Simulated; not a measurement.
# Resistivity from frozen vibrations: Ca(111) with 4 thermally displaced layers, 2x2

Wanted: the phonon-limited resistivity of Ca at 180 K by the Landauer route.

Main program and level: unnamed code; plane-wave DFT, PBE, PAW files; ballistic transport by layer matching (Landauer), zero bias; PAW set soft_1.

**1. Set-up**

The cell holds 40 atoms: 40 Ca. Its edges and angles: a = 7.903 Å, b = 7.903 Å, c = 32.345 Å, α = 93.5°, β = 86.5°, γ = 120.0°. It derives from Ca. Regions: lead, 24 atoms (24 Ca); scattering region, 16 atoms (16 Ca). The structure is stacked along c, and the current runs across the ab planes.

**2. With 4 displaced layers**

Each atom of 4 layers is moved at random, by amounts drawn from a normal law 0.1136 Å wide in each direction from the Debye model (230 K) at 180 K. The layers about the cell's end stay perfect and serve as the lead. Disorder leaves little or no symmetry, which makes such runs dear. Energies from -0.05 to 0.05 eV in steps of 0.05 eV are too few for the program's thermal sum, so it prints no conductance; for a metal the transmission near the Fermi level serves, at a fraction of the cost.

The input, input.yaml:

```yaml
crystal:
  lattice:
    - [7.903191072, 0.0, 0.0]
    - [-3.951595536, 6.8443642393, 0.0]
    - [1.975797768, -1.1407273732, 32.2646424434]
  atoms:
    - { symbol: Ca, position: [0.9916666667, 0.0083333333, 0.05] }
    - { symbol: Ca, position: [0.9916666667, 0.5083333333, 0.05] }
    - { symbol: Ca, position: [0.4916666667, 0.0083333333, 0.05] }
    - { symbol: Ca, position: [0.4916666667, 0.5083333333, 0.05] }
    - { symbol: Ca, position: [0.1416666667, 0.3583333333, 0.15] }
    - { symbol: Ca, position: [0.1416666667, 0.8583333333, 0.15] }
    - { symbol: Ca, position: [0.6416666667, 0.3583333333, 0.15] }
    - { symbol: Ca, position: [0.6416666667, 0.8583333333, 0.15] }
    - { symbol: Ca, position: [0.2916666667, 0.2083333333, 0.25] }
    - { symbol: Ca, position: [0.2916666667, 0.7083333333, 0.25] }
    - { symbol: Ca, position: [0.7916666667, 0.2083333333, 0.25] }
    - { symbol: Ca, position: [0.7916666667, 0.7083333333, 0.25] }
    - { symbol: Ca, position: [0.9420018075, 0.0565163967, 0.3522550041] }
    - { symbol: Ca, position: [0.938516682, 0.5496541148, 0.3512732191] }
    - { symbol: Ca, position: [0.4686846966, 0.0736406684, 0.3475220648] }
    - { symbol: Ca, position: [0.4182793225, 0.5480120322, 0.3501455137] }
    - { symbol: Ca, position: [0.0571599037, 0.4039705068, 0.4456129998] }
    - { symbol: Ca, position: [0.0768090146, 0.8991137134, 0.4488862696] }
    - { symbol: Ca, position: [0.6063114377, 0.4255622817, 0.4495474142] }
    - { symbol: Ca, position: [0.6055824789, 0.8974982432, 0.4512377086] }
    - { symbol: Ca, position: [0.2558705323, 0.2594574916, 0.547382051] }
    - { symbol: Ca, position: [0.2244888988, 0.7508648963, 0.5507753331] }
    - { symbol: Ca, position: [0.7255109189, 0.2547678465, 0.5494393499] }
    - { symbol: Ca, position: [0.7510142522, 0.7621049499, 0.5512513094] }
    - { symbol: Ca, position: [0.8807321535, 0.1066419924, 0.6527604706] }
    - { symbol: Ca, position: [0.9017967156, 0.5883229178, 0.6553307051] }
    - { symbol: Ca, position: [0.4173426848, 0.121457293, 0.6509311796] }
    - { symbol: Ca, position: [0.3981043048, 0.6336849827, 0.656902302] }
    - { symbol: Ca, position: [0.0416666667, 0.4583333333, 0.75] }
    - { symbol: Ca, position: [0.0416666667, 0.9583333333, 0.75] }
    - { symbol: Ca, position: [0.5416666667, 0.4583333333, 0.75] }
    - { symbol: Ca, position: [0.5416666667, 0.9583333333, 0.75] }
    - { symbol: Ca, position: [0.1916666667, 0.3083333333, 0.85] }
    - { symbol: Ca, position: [0.1916666667, 0.8083333333, 0.85] }
    - { symbol: Ca, position: [0.6916666667, 0.3083333333, 0.85] }
    - { symbol: Ca, position: [0.6916666667, 0.8083333333, 0.85] }
    - { symbol: Ca, position: [0.8416666667, 0.1583333333, 0.95] }
    - { symbol: Ca, position: [0.8416666667, 0.6583333333, 0.95] }
    - { symbol: Ca, position: [0.3416666667, 0.1583333333, 0.95] }
    - { symbol: Ca, position: [0.3416666667, 0.6583333333, 0.95] }
kpoints:
  mp_grid: { grid: [3, 3, 1] }
hamiltonian:
  xc: pbe
  pseudopotentials: { kind: paw, paw: { folder: soft_1 } }
scf:
  occupations: { method: fermi_dirac, width: 0.1 }
output:
  transmission: { leads: [[0, 4]], kmesh: [6, 6], e_range: [-0.05, 0.05], de: 0.05 }
  write_potential: true
  write_density: true
  volumetric_format: npy
  elf: true
```

Started as:

```console
> dft run input.yaml --threads 4 --pin off --max-ram 15360MiB --backend cpu --events-out ev --progress --plain --runs-dir out
```

Numbers of over 12 decimals in the logs are rounded to 6 here.

What it wrote:

```text
Engine: dft, aarch64-unknown-linux-gnu
Pseudopotentials: kind: paw
Pseudopotential: Ca, paw, valence charge 10, recommended cutoff 420 eV (normal), soft_1/Ca.paw
Functional definition: PBE
  parameter kappa = 0.804
  parameter beta = 0.066725
  exchange = pbe_x(kappa = kappa, mu = beta*pi^2/3)
  correlation = pbe_c(beta = beta)
Crystal: 40 atoms, lattice volume = 1745.269 Å³
Basis set: ecut = 420 eV, 34081 PW (Γ)
Bands: 240, of which v1, the nominal top of the filled ones, is band 200 counted from 1 (199 counted from 0)
Symmetry: 1 space group operations
Space group: P1 (ITA 1), of the structure as read, at distance tolerance 1.2e-4 Å
k-points: 5 of 9 (time reversal used)
Non-local potential: Ca, projectors of the file, l = 0: 3, l = 1: 2, l = 2: 2
PAW form: soft (Blöchl's): semilocal exchange-correlation on the pseudo side does not see the compensation charge
PAW one-centre angular grid: Ca, 110 points (default); XC on 64 Gauss nodes
Initial density: superposition of atomic densities (chi_scale 0.1, normalization cell)
Initial wavefunctions: pseudopotential atomic-orbital guess
Functional: x = pbe(κ = 0.804, μ = 0.219515), c = pbe(β = 0.066725)
SCF iter   1: F=—  HF=-72674.499471 eV  |F-HF|=—  |Δ(HF+E_count)|=         —  Δρ=7.64e-3  dr2=2.92e0  ethr=3.10e-3  ⟨swp⟩=14.2  Hψ=6335  notcnv=0
preconditioner: auto → Kerker (q_TF=auto, 2.134 Å⁻¹)  [metal: Δε(μ)=0.011 eV  Ē_g=1.928 eV  σ=0.100 eV  W_gap=0.03  n_scr=292 (ndim 8)  ℏωp=8.0 eV  f_vac=0.000  D(μ)=59.72/eV (n_scr^D=452)]
SCF iter   2: F=—  HF=-72674.452807 eV  |F-HF|=—  |Δ(HF+E_count)|=   4.67e-2  Δρ=4.77e-3  dr2=1.01e0  ethr=7.29e-4  ⟨swp⟩=2.0  Hψ=1394  notcnv=0
SCF iter   3: F=—  HF=-72674.493175 eV  |F-HF|=—  |Δ(HF+E_count)|=   4.04e-2  Δρ=1.21e-3  dr2=5.63e-2  ethr=2.53e-4  ⟨swp⟩=2.0  Hψ=1440  notcnv=0
SCF iter   4: F=—  HF=-72674.496296 eV  |F-HF|=—  |Δ(HF+E_count)|=   3.12e-3  Δρ=4.43e-4  dr2=7.25e-3  ethr=1.41e-5  ⟨swp⟩=2.0  Hψ=1474  notcnv=0
SCF iter   5: F=—  HF=-72674.495848 eV  |F-HF|=—  |Δ(HF+E_count)|=   4.49e-4  Δρ=1.07e-4  dr2=1.09e-3  ethr=1.81e-6  ⟨swp⟩=2.2  Hψ=1357  notcnv=0
SCF iter   6: F=—  HF=-72674.495806 eV  |F-HF|=—  |Δ(HF+E_count)|=   4.16e-5  Δρ=2.54e-5  dr2=4.20e-5  ethr=2.72e-7  ⟨swp⟩=2.2  Hψ=1407  notcnv=0
SCF iter   7: F=—  HF=-72674.497452 eV  |F-HF|=—  |Δ(HF+E_count)|=   1.65e-3  Δρ=6.81e-6  dr2=5.52e-6  ethr=1.05e-8  ⟨swp⟩=3.4  Hψ=1675  notcnv=0
SCF iter   8: F=—  HF=-72674.497452 eV  |F-HF|=—  |Δ(HF+E_count)|=   3.54e-9  Δρ=2.29e-6  dr2=6.76e-7  ethr=1.38e-9  ⟨swp⟩=2.2  Hψ=1386  notcnv=0
SCF iter   9: F=-72674.497452 eV  HF=-72674.497452 eV  |F-HF|=3.68e-8  |Δ(HF+E_count)|=   5.90e-8  Δρ=8.28e-7  dr2=5.39e-8  ethr=2.50e-11  ⟨swp⟩=9.6  Hψ=3412  notcnv=0
SCF 1 converged in 9 iterations: F = -72674.497452 eV  dr2 = 5.39e-8
  greatest PAW one-centre occupation: 0.996 electrons in one spin orbital (limit 2), on the Ca atom at site 16 (counted from 0), in its partial waves of l = 0
transmission: 84 of 840 steps passed
transmission: 168 of 840 steps passed
[...]
transmission: 840 of 840 steps passed
SCF converged after 9 iterations
Free energy (F): -72674.497452 eV
Harris-Foulkes:  -72674.497452 eV  (|F-HF|=3.68e-8)
Internal energy: -72672.636389 eV  (E = F + TS)
E sigma→0 (E₀):  -72673.566920 eV
Entropy (-TS):   -1.861063 eV (-46.527 meV/atom)
Fermi energy:    4.743022 eV
--- Per-component energies (eV) ---
  E_band       = -7115.253864
  E_kinetic    = 10053.760373
  E_local      = -34558.203701  (includes V_loc(G=0)·N_el)
  E_nonlocal   = 3609.214782
  E_hartree    = 11469.168920
  E_xc         = -5055.842413
  E_vxc        = -6270.673340  (∫ρ·V_xc dr)
  E_paw        = -34610.132782  (= ΣΔE_a)
  E_vpaw       = -2887.677687  (= ΣTr[D̂ρ^β])
  E_aug_tail   = -0.000209  (compensation charges beyond the density's cutoff)
  E_ewald      = -23580.601360
  E_smearing   = -1.861063  (= −TS)
  E_closure    = -0.000000  (closes the sum)
  Σ components = -72674.497452   (vs F -72674.497452, Δ=0.00e0)
--- Band table (eV; the first three rows and the last of 5) ---
  k-point 0: bands = [... 196 lower, 4.2803, 4.2840, 4.2865, 4.3075, 4.5399, 4.5495, 4.5752, 4.5788, ... 36 higher]
  k-point 1: bands = [... 196 lower, 4.6970, 4.7434, 4.7581, 4.7594, 4.7719, 4.7852, 4.7925, 4.8035, ... 36 higher]
  k-point 2: bands = [... 196 lower, 4.6997, 4.7431, 4.7562, 4.7621, 4.7740, 4.7859, 4.7977, 4.8125, ... 36 higher]
  k-point 4: bands = [... 196 lower, 4.7151, 4.7487, 4.7515, 4.7664, 4.7737, 4.7927, 4.7950, 4.9036, ... 36 higher]
--- Transmission ---
  basis      : 475 plane waves across, 42 finite elements along
  points     : 20, standing for a mesh of 6 x 6
  energies   : 3 from -0.050000 to 0.050000 eV about the Fermi level, 0.050000 eV apart; the leads are filled to 0.000000 eV, and channels, transmission and decay are at 0.000000 eV
  crystal 0  : Ca4, at the sites [0, 4], period 3.2265 Å, over 19.36 Å; its Hamiltonian steps by up to 1.0 meV
    offset         : up to 0.0000 Å between an atom of the period and one for which it stands
    channels       : 4.111111e0 a spin
    conductance    : none, the energies end too early or step too widely for 300 K: set another output.transmission.e_range or a lower de, or, where they end at an eighth of basis.ecutwfc, a higher one
    slowest decay  : 0.0057 /Å at (0.3333, 0.3333)
  junction   : crystal 0 to crystal 0, 3.23 to 32.26 Å
    transmission   : 3.629389e0 a spin
    conductance    : none, the energies end too early or step too widely for 300 K: set another output.transmission.e_range or a lower de, or, where they end at an eighth of basis.ecutwfc, a higher one
```

Elapsed: 19 min, on 4 threads of Arm Neoverse V1, shared host; peak memory 6.9 GiB.

The column dr2 measures how far the density is from self-consistency, as an energy; F and HF (Harris–Foulkes) agree once it is small.

This step gave:

```
free energy                                    : -72674.4975 eV
energy at zero smearing                        : -72673.5669 eV
Fermi energy                                   : 4.743 eV
cell area                                      : 54.09 Å²
transmission per spin nearest the Fermi level  : 3.629
open channels per spin nearest the Fermi level : 4.111
step of the lead's potential                   : 1 meV
```

Per spin. Transmission, zone mean against energy, zero at the Fermi level:

```tsv
energy (eV)	transmission, zone mean
-0.0500	4.10
0.0000	3.63
0.0500	3.39
```

Per spin. Table of open channels, zone mean, lead by energy, zero at the Fermi level:

```tsv
energy (eV)	open channels, zone mean, lead
-0.0500	4.44
0.0000	4.11
0.0500	3.94
```

Transmission over k1 and k2. At 0.0000 eV from the Fermi level.

Ten even steps from '_' (0.00) to '@' (4.18):
```
@@%%@@%%@@__
@@@@%%%%@@@@
@@%%%%@@%%%%
@@@@@@%%%%@@
@@__@@%%@@%%
@@@@@@@@@@@@
```
Columns: k1 (b1) from -0.5 to 0.333; rows upwards: k2 (b2) from -0.5 to 0.333.

Open channels over k1 and k2. At 0.0000 eV from the Fermi level.

Values, 6 rows by 6 columns:
```
5.00 4.00 4.00 4.00 5.00 0.00
5.00 4.00 4.00 4.00 4.00 5.00
4.00 4.00 4.00 4.00 4.00 4.00
5.00 5.00 4.00 4.00 4.00 4.00
5.00 0.00 5.00 4.00 4.00 4.00
4.00 5.00 5.00 4.00 5.00 5.00
```
Columns: k1 (b1) from -0.5 to 0.333; rows upwards: k2 (b2) from -0.5 to 0.333.

Electrostatic potential energy in the cb plane at fractional x = 0.057, with atoms of Ca within 0.2 Å of it. With pseudopotentials it is smooth inside the atoms' cores, unlike the true potential.

Ten even steps from '0' (-27 eV) to '9' (8 eV), each cell a mean:
```
99999999888999873002689999999999999999998610
99999999999999850000479999999999999999998730
99999999999999850000489999999999999999999863
99999999999999862002689999999999999999999887
99999999988999876446899998888999998888999998
99999998878899988888999998778899988777899999
99999987656789999999999988777899987667899999
99999986434789999999999988778899987767899988
99999986435789998888999998888999988778899876
99999987656789987667899999889999998888998751
99999998878899863014789999999999999999998720
99999999989998740001689999999999999999998620
99999999999998730000589999999999999999998741
99999999999999740003789999999999999999999875
99999999999999874346899999999999998888999988
99999999888899987778999999889999988888999999
99999988766789999999999998888999988778999999
99999987534789999999999998888999988778999998
99999986324689999999999998888999998888999987
99999987545789998888999999899999999999999863
99999988777899987556889999999999999999998730
```
Columns run along c (16.0 Å, from fractional 0.25 to 0.75 of the cell; values clipped at the 3rd and 97th percentile), rows up along b (7.9 Å). Atoms in or near the plane, at fractional coordinates: Ca at (0.45, 0.40), Ca at (0.45, 0.90).

ELF in the cb plane at fractional x = 0.057, with atoms of Ca within 0.2 Å of it. It is the smooth field of the valence electrons, not physical close to the nuclei.

Values, 11 rows by 16 columns, each cell a mean:
```
0.42 0.60 0.36 0.17 0.31 0.27 0.82 0.39 0.42 0.54 0.61 0.62 0.53 0.48 0.24 0.63
0.43 0.62 0.57 0.41 0.40 0.32 0.83 0.39 0.42 0.42 0.47 0.60 0.40 0.30 0.32 0.27
0.42 0.59 0.32 0.10 0.26 0.18 0.34 0.20 0.43 0.12 0.15 0.43 0.12 0.08 0.39 0.32
0.28 0.44 0.14 0.41 0.17 0.47 0.27 0.48 0.38 0.11 0.09 0.29 0.11 0.16 0.36 0.36
0.20 0.37 0.17 0.55 0.18 0.33 0.15 0.29 0.40 0.09 0.15 0.43 0.12 0.11 0.33 0.25
0.34 0.53 0.19 0.13 0.25 0.25 0.71 0.24 0.43 0.35 0.47 0.61 0.42 0.41 0.32 0.61
0.43 0.62 0.55 0.43 0.43 0.43 0.82 0.37 0.40 0.50 0.57 0.61 0.54 0.52 0.34 0.50
0.41 0.62 0.53 0.32 0.40 0.24 0.61 0.19 0.44 0.30 0.39 0.50 0.19 0.17 0.42 0.16
0.35 0.53 0.18 0.19 0.18 0.30 0.15 0.37 0.41 0.09 0.16 0.32 0.07 0.08 0.43 0.44
0.20 0.38 0.18 0.64 0.18 0.49 0.33 0.46 0.41 0.08 0.17 0.37 0.08 0.09 0.40 0.18
0.25 0.44 0.14 0.33 0.17 0.23 0.23 0.17 0.47 0.28 0.42 0.56 0.30 0.30 0.29 0.47
```
Columns run along c (16.0 Å, from fractional 0.25 to 0.75 of the cell), rows up along b (7.9 Å). Atoms in or near the plane, at fractional coordinates: Ca at (0.45, 0.40), Ca at (0.45, 0.90).

Valence density in the cb plane at fractional x = 0.057, with atoms of Ca within 0.2 Å of it. It is the smooth field of the valence electrons, not physical close to the nuclei.

Ten steps, logarithmic in the rise over the least value, from '0' (0.0 e/Å³) to '9' (6.2 e/Å³), each cell a mean:
```
00000000000000025786310000000000000000000369
00000000000000147998510000000000000000000268
00000000000000148998410000000000000000000135
00000000000000036886300000000000000000000012
00000000000000013543100000000000000000000000
00000000111000001110000001111000001121000000
00000001343100000000000001221000001232100000
00000013554200000000000001111000001221100001
00000013554200000100000000110000001111000023
00000002343100012332000000000000000000000147
00000000111000136775200000000000000000000269
00000000000000158997300000000000000000000269
00000000000000268997400000000000000000000257
00000000000000157886200000000000000000000024
00000000000000125653100000000000000000000001
00000000111000001210000000000000000110000000
00000001232100000000000000000000001111000000
00000002454210000000000000000000000110000000
00000013565310000000000000000000000000000012
00000002454200000110000000000000000000000135
00000001222000012443100000000000000000000258
```
Columns run along c (16.0 Å, from fractional 0.25 to 0.75 of the cell), rows up along b (7.9 Å). Atoms in or near the plane, at fractional coordinates: Ca at (0.45, 0.40), Ca at (0.45, 0.90).

Over the solved energies the transmission per spin lies between 3.39 and 4.10, out of 4.17 channels of the lead on average (up to 4.44).

(Part 1 of 2 ends here.)

[Logs are printed without paths, hosts, clocks, repeated set-up lines and the standing remarks that a program may print on its own settings, such as how far it seeks lower states.]

[Hosts, paths, dates, database ids (printed as entryN), source tags and the programs' standing remarks are cut or masked in the printed files.]
